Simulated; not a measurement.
# Simulated STM of V monolayer on Hf(0001), started ferromagnetic

Wanted: filled- and empty-state images of V monolayer on Hf(0001), started ferromagnetic.

Main program and level: unnamed code; plane-wave DFT, PBE, built-in PAW, in the first sound run; inputs show where later runs differ.

Report form: the programs' logs are mostly left out.

In doubt: warnings of the run leave room for a lower electronic state, so energies may not be the lowest and differences between runs may mislead.

### Step 1. The structure

The cell holds 10 atoms: 8 Hf and 2 V. Cell: a = 6.400 Å, b = 3.200 Å, c = 26.934 Å, α = 90.0°, β = 90.0°, γ = 60.0°. Vacuum lies along c.

Structure file:

```cif
data_structure
_symmetry_space_group_name_H-M 'P 1'
_symmetry_Int_Tables_number 1
_cell_length_a 6.4000
_cell_length_b 3.2000
_cell_length_c 26.9339
_cell_angle_alpha 90.000
_cell_angle_beta 90.000
_cell_angle_gamma 60.000
_cell_volume 477.70
loop_
_atom_site_label
_atom_site_type_symbol
_atom_site_fract_x
_atom_site_fract_y
_atom_site_fract_z
_atom_site_occupancy
Hf1 Hf 0.00000 0.00000 0.31559 1
Hf2 Hf 0.50000 0.00000 0.31559 1
Hf3 Hf 0.33333 0.66667 0.40957 1
Hf4 Hf 0.83333 0.66667 0.40957 1
Hf5 Hf 0.00000 0.00000 0.50354 1
Hf6 Hf 0.50000 0.00000 0.50354 1
Hf7 Hf 0.33333 0.66667 0.59752 1
Hf8 Hf 0.83333 0.66667 0.59752 1
V9 V 0.00000 0.00000 0.68441 1
V10 V 0.50000 0.00000 0.68441 1
```

### Step 2. Relaxing the slab

The structure is relaxed first, because levels and dipoles at a surface follow the positions of the outer atoms.

input.yaml

```yaml
crystal:
  lattice:
    - [6.4, 0.0, 0.0]
    - [1.6, 2.7712812921, 0.0]
    - [0.0, 0.0, 26.9338752]
  atoms:
    - { symbol: Hf, position: [0.0, 0.0, 0.3155877102] }
    - { symbol: Hf, position: [0.5, 0.0, 0.3155877102] }
    - { symbol: Hf, position: [0.33333333, 0.66666667, 0.4095660174] }
    - { symbol: Hf, position: [0.83333333, 0.66666667, 0.4095660174] }
    - { symbol: Hf, position: [0.0, 0.0, 0.5035443247] }
    - { symbol: Hf, position: [0.5, 0.0, 0.5035443247] }
    - { symbol: Hf, position: [0.33333333, 0.66666667, 0.597522632] }
    - { symbol: Hf, position: [0.83333333, 0.66666667, 0.597522632] }
    - { symbol: V, position: [0.0, 0.0, 0.6844122898], spin: 3.0 }
    - { symbol: V, position: [0.5, 0.0, 0.6844122898], spin: 3.0 }
magnetization:
  spin_polarized: true
kpoints:
  mp_grid: { grid: [5, 10, 1] }
hamiltonian:
  xc: pbe
scf:
  occupations: { method: fermi_dirac, width: 0.1 }
  convergence: { dr2_threshold: 1.0e-08 }
efield:
  axis: 3
  dipole_correction: true
  ramp_position: 0.97
  ramp_width: 0.06
relax:
  f_tol: 0.015
  max_steps: 90
  constraints: [{ sites: [0, 1, 2, 3] }]
output:
  write_potential: true
  write_density: true
  volumetric_format: npy
```

Run with:

```sh
$ dft run input.yaml --threads 4 --pin off --max-ram 6144MiB --backend cpu --events-out ev --progress --plain --runs-dir out
```

Wall time 3.8 min (4 threads of Intel Xeon 6975P-C (Granite Rapids), shared host); peak memory 2.8 GiB; 15 min of CPU time.

Step by step:

```tsv
step	energy less that of the first step (eV)	largest force component (eV/Å)
1	0.0000	0.8632
2	-0.2442	0.4047
3	-0.2966	0.1201
4	-0.2990	0.0046
```

The run keeps the 4 symmetry operations that it works with, so distortions that break them were not tested.

The atoms that moved most (Å):

```tsv
atom	dx	dy	dz	length
V10	0.000	0.000	-0.174	0.174
V9	0.000	0.000	-0.174	0.174
Hf7	0.000	0.000	0.112	0.112
Hf8	0.000	0.000	0.112	0.112
```

Numbers from this step:

| Item | Value |
| --- | --- |
| energy at zero smearing | -131590.1288 eV |
| total moment | 4.405 μB |
| work function, upper face | 3.530 eV |
| work function, lower face | 4.361 eV |
| dipole along the normal | 0.08148 e·Å |
| step between the vacuum levels | -0.8313 eV |

Site moment by atom:

```tsv
atom	site moment (μB)
Hf1	-0.02
Hf2	-0.02
Hf3	-0.02
Hf4	-0.02
Hf5	0.03
Hf6	0.03
Hf7	-0.07
Hf8	-0.07
V9	1.92
V10	1.92
```

The relaxation took 4 steps and lowered the energy by 0.30 eV; the largest force on the free atoms ends at 0.0046 eV/Å.

The work function of the upper face is 3.53 eV.

### Step 3. Images and spectra

This step: plane-wave DFT, PBE, built-in PAW; Tersoff-Hamann images.

In the Tersoff-Hamann model the current follows the density of the states between the Fermi level and the bias, at the tip's place. That density is a faint tail, so the mesh is dense, empty bands are added and converged tightly, and narrow windows give the spectrum.

input.yaml

```yaml
crystal:
  lattice:
    - [6.4, 0.0, 0.0]
    - [1.6, 2.7712812921, 0.0]
    - [0.0, 0.0, 26.9338752]
  atoms:
    - { symbol: Hf, position: [0.0, 0.0, 0.3155877102] }
    - { symbol: Hf, position: [0.5, 0.0, 0.3155877102] }
    - { symbol: Hf, position: [0.33333333, 0.66666667, 0.4095660174] }
    - { symbol: Hf, position: [0.83333333, 0.66666667, 0.4095660174] }
    - { symbol: Hf, position: [-1.02e-08, 1.02e-08, 0.5036611093] }
    - { symbol: Hf, position: [0.4999999898, 1.02e-08, 0.5036611093] }
    - { symbol: Hf, position: [0.3333333131, 0.6666666869, 0.6016940558] }
    - { symbol: Hf, position: [0.8333333131, 0.6666666869, 0.6016940558] }
    - { symbol: V, position: [-1.77e-08, 1.77e-08, 0.6779653488], spin: 3.0 }
    - { symbol: V, position: [0.4999999823, 1.77e-08, 0.6779653488], spin: 3.0 }
magnetization:
  spin_polarized: true
kpoints:
  mp_grid: { grid: [12, 24, 1] }
hamiltonian:
  xc: pbe
scf:
  occupations: { method: fermi_dirac, width: 0.05 }
  convergence: { dr2_threshold: 1.0e-09 }
  n_extra_bands: 22
efield:
  axis: 3
  dipole_correction: true
  ramp_position: 0.97
  ramp_width: 0.06
output:
  band_densities:
    - { e_range: [-0.05, 0] }
    - { e_range: [-0.4, 0] }
    - { e_range: [-1.2, 0] }
    - { e_range: [0, 0.05] }
    - { e_range: [0, 0.4] }
    - { e_range: [0, 1.2] }
    - { e_range: [-2.0, -1.8] }
    - { e_range: [-1.8, -1.6] }
    - { e_range: [-1.6, -1.4] }
    - { e_range: [-1.4, -1.2] }
    - { e_range: [-1.2, -1.0] }
    - { e_range: [-1.0, -0.8] }
    - { e_range: [-0.8, -0.6] }
    - { e_range: [-0.6, -0.4] }
    - { e_range: [-0.4, -0.2] }
    - { e_range: [-0.2, 0.0] }
    - { e_range: [0.0, 0.2] }
    - { e_range: [0.2, 0.4] }
    - { e_range: [0.4, 0.6] }
    - { e_range: [0.6, 0.8] }
    - { e_range: [0.8, 1.0] }
    - { e_range: [1.0, 1.2] }
    - { e_range: [1.2, 1.4] }
    - { e_range: [1.4, 1.6] }
    - { e_range: [1.6, 1.8] }
    - { e_range: [1.8, 2.0] }
  band_residual_tolerance: 0.0001
  dos: { projected: true, e_range: [-5, 4] }
  write_potential: true
  write_density: true
  volumetric_format: npy
```

Run time: 14 min. Hardware: 4 threads; peak memory 5.1 GiB; 52 min of CPU time.

This step gave:

```yaml
energy_at_zero_smearing: -131590.1427 eV
total_moment: 4.246 μB
work_function_upper_face: 3.507 eV
work_function_lower_face: 4.373 eV
dipole_along_the_normal: 0.08489 e·Å
decay_constant_at_minus_0p05_v: 0.8629 Å⁻¹
decay_constant_at_minus_0p4_v: 0.9841 Å⁻¹
decay_constant_at_minus_1p2_v: 1.046 Å⁻¹
decay_constant_at_plus_0p05_v: 0.8850 Å⁻¹
decay_constant_at_plus_0p4_v: 0.9212 Å⁻¹
decay_constant_at_plus_1p2_v: 0.8482 Å⁻¹
step_between_the_vacuum_levels: -0.8661 eV
```

Tip height over the top atom over a1 and a2. Constant current at the density 4.929e-05 e/Å^3, sample bias +0.05 V, tip polarisation 0.4 along the up spin.

Values in Å, 12 rows by 16 columns, each cell a mean:
```
3.08 3.07 3.03 2.99 2.96 2.99 3.03 3.07 3.08 3.07 3.03 2.98 2.96 2.99 3.04 3.07
3.07 3.07 3.04 2.99 2.96 2.97 3.01 3.05 3.07 3.06 3.03 2.98 2.96 2.97 3.02 3.05
3.04 3.05 3.03 2.99 2.96 2.95 2.98 3.02 3.05 3.05 3.03 2.99 2.95 2.95 2.99 3.02
3.01 3.02 3.01 2.99 2.96 2.94 2.96 2.99 3.01 3.02 3.01 2.98 2.95 2.94 2.96 2.99
2.98 2.99 2.99 2.98 2.96 2.95 2.95 2.97 2.98 2.99 2.99 2.97 2.95 2.95 2.95 2.97
2.96 2.96 2.96 2.96 2.96 2.96 2.96 2.96 2.96 2.96 2.96 2.96 2.96 2.96 2.96 2.96
2.96 2.95 2.95 2.95 2.96 2.98 2.98 2.97 2.96 2.95 2.95 2.95 2.97 2.98 2.98 2.97
2.99 2.96 2.94 2.94 2.97 2.99 3.01 3.00 2.98 2.95 2.94 2.95 2.97 3.00 3.01 3.00
3.02 2.98 2.95 2.94 2.97 3.01 3.03 3.04 3.02 2.98 2.95 2.95 2.97 3.01 3.04 3.04
3.05 3.02 2.97 2.95 2.97 3.01 3.05 3.06 3.05 3.00 2.97 2.95 2.98 3.02 3.05 3.06
3.07 3.04 2.99 2.96 2.97 3.01 3.05 3.08 3.07 3.03 2.99 2.96 2.97 3.02 3.06 3.08
3.09 3.06 3.02 2.97 2.97 3.00 3.05 3.08 3.08 3.06 3.01 2.97 2.97 3.01 3.06 3.08
```
Columns: a1 from 0 to 0.978; rows upwards: a2 from 0 to 0.958.

Tip height over the top atom over a1 and a2. Constant current at the density 1.583e-04 e/Å^3, sample bias -0.4 V, tip polarisation 0.4 along the up spin.

Ten even steps from '0' (2.956 Å) to '9' (3.053 Å):
```
11245666532112356665421
11245777642112456776531
11246787753212457887642
21246788864212457888753
32246899875322357898764
32246899986422357999864
42235799986432357899875
43235799997532346899975
53224689997532246899986
53223579997532235799986
53113578997532124689986
53112467887532113578886
53101357887531012467876
53100246777531001357776
53100135666531001246665
43100024555532000235555
43100013445432000124454
33210012344332100123344
32211112233322111122333
22221122222222211122222
12222222221122222222211
11233333221112333333211
11234444321112344443211
01244555431012345554321
```
Columns: a1 from 0 to 0.978; rows upwards: a2 from 0 to 0.958.

Tip height over the top atom over a1 and a2. Constant current at the density 3.257e-06 e/Å^3, sample bias -0.4 V, tip polarisation 0.4 along the up spin.

Ten even steps from '_' (4.994 Å) to '@' (5.007 Å):
```
____..--++******==--______..--==******++--..__
____..--++**##****--..______--++**####**==::__
____..--++##%%%%**==::____..--++**%%%%**++--..
..__..--++##%%%%##**--..__..--++**%%@@%%**--::
::....--++##@@@@%%**==::....--++##%%@@@@##++--
--..::--++##@@@@@@##++--::..--++**@@@@@@%%**--
--::::--++##@@@@@@%%**==--::--==**@@@@@@%%**==
==--::--++##@@@@@@@@**++--::--==**%%@@@@@@##++
++------==**%%@@@@@@##++------==**%%@@@@@@%%**
++------==**%%@@@@@@##**==----==**##@@@@@@%%**
**==----==**##%%@@@@##**==------++**%%@@@@%%**
**==------++**##%%%%##**++------==**##%%%%%%**
**==------==****######**++------==++**######**
++==------==++**********==--------++**********
++==--------==++******++==--------==++******++
==------------====++======----------====++====
----------------------------------------------
----------------------------------------------
::::------------::::::::::--------------::::::
..::::----------::........::----------::......
__..::----==----::..____..::----====--::..____
____::--======--::..______..--======----..____
____..--==++++==--..______..--==++++==--::____
____..--++****++--::______..--==****++==::____
```
Columns: a1 from 0 to 0.978; rows upwards: a2 from 0 to 0.958.

Tip height over the top atom over a1 and a2. Constant current at the density 6.590e-04 e/Å^3, sample bias -1.2 V.

Ten even steps from '_' (2.94 Å) to '@' (3.05 Å):
```
____::==**######++--..____..--++######**==::__
____::==**##%%##**==::____..--++##%%%%##++--..
....::==**##%%%%##++--..__..--++##%%%%##**==::
::..::==**%%@@@@%%**==::..::--++##%%@@%%##++--
--::::==**%%@@@@%%##++--::::--++##@@@@@@##**==
==----==**%%@@@@@@%%**==----==++##@@@@@@%%**++
++----==**%%@@@@@@%%##++==--==++##@@@@@@@@##++
++======**##@@@@@@@@##**======++##%%@@@@@@%%**
**++==++**##%%@@@@@@%%**++==++**##%%@@@@@@%%##
##++++++**##%%@@@@@@%%##**++++**##%%@@@@@@%%##
##**++++**##%%@@@@@@%%##**++++****%%%%@@@@%%##
##****++****##%%%%%%%%##****++****##%%%%%%%%##
##****++****####%%%%%%##****++****####%%%%%%##
##************##########************##########
**********************************************
++**************++++++++**************++++++++
++++++****++++++++====++++++++****++++++====++
====++++****++++==----====++++****++++====----
--==++++****++==----::----==++****++++==--::::
::--==++****++==--::..::::==++******++==::::..
..::--++******++--::....::--++******++==::....
__..--++******++--::____..::==******++==::..__
__..::==**##****==::______::==****##**==::..__
____::==**####**++--..____..==++####**++--..__
```
Columns: a1 from 0 to 0.978; rows upwards: a2 from 0 to 0.958.

Density over a1 and a2. Constant height 5 Å over the top atom, sample bias +0.4 V.

Ten even steps from '0' (9.48 × 1e-6 e/Å³) to '9' (9.62 × 1e-6 e/Å³):
```
99853212468998642123689
99864212357998642113579
88864211357898653112468
78764211246787653111357
67764210135677653101246
56654210024566543100235
45554210013455543100124
34443210012344432100023
23333210001233332100012
22222210001222222100011
11111111011111111110011
11111111111111111111111
11000112222110001122222
21000112332210000123332
21000013343310000123433
32100013444321000124444
43100013455531000134555
54200013566642100134666
65310013577753100135677
76421013578864210135788
87531113578875311135789
98632113579986421125789
98642113579997531124689
99753213479998532124689
```
Columns: a1 from 0 to 0.978; rows upwards: a2 from 0 to 0.958.

Local density of states 4 A over the top atom against energy, zero at the Fermi level; values in e/(Å³ eV):

```tsv
energy (eV)	mean over the cell	over the first top atom	over the second top atom	over V (atom 9)	over Hf (atom 7)
-1.90	1.2e-5	1.2e-5	1.2e-5	1.2e-5	1.2e-5
-1.70	5.1e-6	4.7e-6	4.7e-6	4.7e-6	5.3e-6
-1.50	1.6e-5	1.6e-5	1.6e-5	1.6e-5	1.5e-5
-1.30	5.0e-5	4.9e-5	4.9e-5	4.9e-5	5.0e-5
-1.10	6.9e-5	6.7e-5	6.7e-5	6.7e-5	6.8e-5
-0.90	7.4e-5	7.1e-5	7.1e-5	7.1e-5	7.3e-5
-0.70	6.9e-5	6.3e-5	6.3e-5	6.3e-5	7.5e-5
-0.50	8.2e-5	7.0e-5	7.0e-5	7.0e-5	9.2e-5
-0.30	5.1e-5	4.6e-5	4.6e-5	4.6e-5	5.7e-5
-0.10	6.7e-5	6.9e-5	6.9e-5	6.9e-5	6.6e-5
-0.03	1.5e-4	1.5e-4	1.5e-4	1.5e-4	1.5e-4
0.03	1.8e-4	1.9e-4	1.9e-4	1.9e-4	1.8e-4
0.10	9.1e-5	9.5e-5	9.5e-5	9.5e-5	9.0e-5
0.30	2.2e-4	2.3e-4	2.3e-4	2.3e-4	2.2e-4
0.50	5.5e-4	5.6e-4	5.6e-4	5.6e-4	5.4e-4
0.70	4.0e-4	4.1e-4	4.1e-4	4.1e-4	3.9e-4
0.90	5.4e-4	5.5e-4	5.5e-4	5.5e-4	5.3e-4
1.10	5.2e-4	4.9e-4	4.9e-4	4.9e-4	5.3e-4
1.30	6.4e-4	6.3e-4	6.3e-4	6.3e-4	6.5e-4
1.50	0.00133	0.00138	0.00138	0.00138	0.00131
1.70	6.0e-4	6.3e-4	6.3e-4	6.3e-4	5.9e-4
1.90	4.4e-4	4.6e-4	4.6e-4	4.6e-4	4.2e-4
```

Spin polarisation of the vacuum states at 4 A against energy, zero at the Fermi level:

```tsv
energy (eV)	mean over the cell	over the first top atom	over the second top atom	over V (atom 9)	over Hf (atom 7)
-1.90	-0.686	-0.712	-0.712	-0.712	-0.667
-1.70	0.0160	-0.0783	-0.0776	-0.0783	0.0173
-1.50	0.928	0.913	0.913	0.913	0.922
-1.30	0.930	0.912	0.912	0.912	0.931
-1.10	0.954	0.942	0.942	0.942	0.953
-0.90	0.935	0.912	0.912	0.912	0.943
-0.70	0.758	0.693	0.694	0.693	0.786
-0.50	0.552	0.471	0.471	0.471	0.572
-0.30	-0.480	-0.607	-0.606	-0.607	-0.417
-0.10	0.291	0.289	0.289	0.289	0.285
-0.03	0.955	0.949	0.949	0.949	0.958
0.03	-0.0451	-0.0364	-0.0364	-0.0364	-0.0536
0.10	-0.187	-0.175	-0.175	-0.175	-0.195
0.30	-0.0292	-0.00984	-0.00991	-0.00984	-0.0388
0.50	0.560	0.573	0.573	0.573	0.553
0.70	-0.231	-0.196	-0.196	-0.196	-0.247
0.90	-0.557	-0.542	-0.542	-0.542	-0.566
1.10	0.463	0.558	0.557	0.558	0.430
1.30	-0.251	-0.223	-0.223	-0.223	-0.279
1.50	-0.268	-0.257	-0.257	-0.257	-0.279
1.70	0.153	0.162	0.162	0.162	0.134
1.90	0.761	0.749	0.749	0.749	0.758
```

States from 0 to 0.05 eV. Planar mean of the window's density against height over the top atom:

```tsv
height over the top atom (Å)	planar mean of the window's density (e/Å³)
1.50	4.3e-4
1.75	3.2e-4
2.00	2.3e-4
2.25	1.6e-4
2.50	1.1e-4
2.75	7.5e-5
3.00	5.0e-5
3.25	3.3e-5
3.50	2.2e-5
3.75	1.4e-5
4.00	9.2e-6
4.25	5.9e-6
4.50	3.7e-6
4.75	2.3e-6
5.00	1.5e-6
5.25	9.1e-7
5.50	5.7e-7
5.75	3.5e-7
6.00	2.2e-7
6.25	1.4e-7
6.50	8.6e-8
6.75	5.4e-8
7.00	3.5e-8
```

Projected DOS per atom over height of the atomic layer and energy from the Fermi level. Layers: Hf2 Hf2 Hf2 Hf2 V2 from below.

Values in states/eV, 22 rows by 5 columns, each cell a mean:
```
1.01 1.00 1.02 0.96 1.20
0.78 1.21 1.07 1.10 1.94
0.94 1.30 1.26 1.46 2.65
1.59 1.72 1.43 1.60 3.01
1.87 1.40 1.24 0.79 1.73
1.57 1.05 1.59 1.10 1.82
2.09 0.84 0.98 0.67 1.02
1.85 0.76 0.92 0.59 1.69
1.19 0.87 1.26 1.22 3.48
1.25 1.33 1.39 1.07 1.72
1.55 1.59 1.26 1.22 1.60
0.73 0.74 0.78 1.14 1.66
0.47 0.67 0.75 1.25 0.78
0.71 0.95 0.90 1.14 0.88
0.80 0.90 0.74 0.94 0.70
0.64 0.77 0.66 0.80 0.42
0.50 0.78 0.76 0.68 0.32
0.41 0.58 0.59 0.48 0.21
0.33 0.40 0.41 0.33 0.16
0.26 0.25 0.28 0.27 0.11
0.24 0.22 0.26 0.24 0.10
0.20 0.18 0.21 0.20 0.08
```
Columns: height of the atomic layer (Å) from 8.5 to 18.3 (not evenly spaced); rows upwards: energy from the Fermi level (eV) from -4.97 to 2.24.

Site moment by atom:

```tsv
atom	site moment (μB)
Hf1	-0.06
Hf2	-0.06
Hf3	-0.02
Hf4	-0.02
Hf5	0.02
Hf6	0.02
Hf7	-0.07
Hf8	-0.07
V9	1.93
V10	1.93
```

Spin density in the ca plane at fractional y = 0.000, with atoms of Hf and V within 0.2 Å of it.

Values in e/Å³, 9 rows by 16 columns, each cell a mean:
```
0.0 0.0 0.0 0.0 0.0 0.0 0.0 0.0 0.3 0.7 0.0 0.0 0.0 0.0 0.0 0.0
0.0 0.0 0.0 0.0 0.0 0.0 0.0 0.0 0.0 0.1 0.0 0.0 0.0 0.0 0.0 0.0
0.0 0.0 0.0 0.0 0.0 0.0 0.0 0.0 0.0 0.0 0.0 0.0 0.0 0.0 0.0 0.0
0.0 0.0 0.0 0.0 0.0 0.0 0.0 0.0 0.2 0.4 0.0 0.0 0.0 0.0 0.0 0.0
0.0 0.0 0.0 0.0 0.0 0.0 0.0 0.0 0.5 1.2 0.0 0.0 0.0 0.0 0.0 0.0
0.0 0.0 0.0 0.0 0.0 0.0 0.0 0.0 0.1 0.2 0.0 0.0 0.0 0.0 0.0 0.0
0.0 0.0 0.0 0.0 0.0 0.0 0.0 0.0 0.0 0.0 0.0 0.0 0.0 0.0 0.0 0.0
0.0 0.0 0.0 0.0 0.0 0.0 0.0 0.0 0.1 0.1 0.0 0.0 0.0 0.0 0.0 0.0
0.0 0.0 0.0 0.0 0.0 0.0 0.0 0.0 0.4 1.0 0.0 0.0 0.0 0.0 0.0 0.0
```
Columns run along c (16.0 Å, from fractional 0.34 to 0.94 of the cell), rows up along a (6.4 Å). Atoms in or near the plane, at fractional coordinates: Hf at (0.50, 0.00), Hf at (0.50, 0.50), V at (0.68, 0.00), V at (0.68, 0.50).

(Continued in part 2 of 2.)

[Logs are printed without paths, hosts, clocks, repeated set-up lines and the standing remarks that a program may print on its own settings, such as how far it seeks lower states.]

[Hosts, paths, dates, database ids (printed as entryN), source tags and the programs' standing remarks are cut or masked in the printed files.]
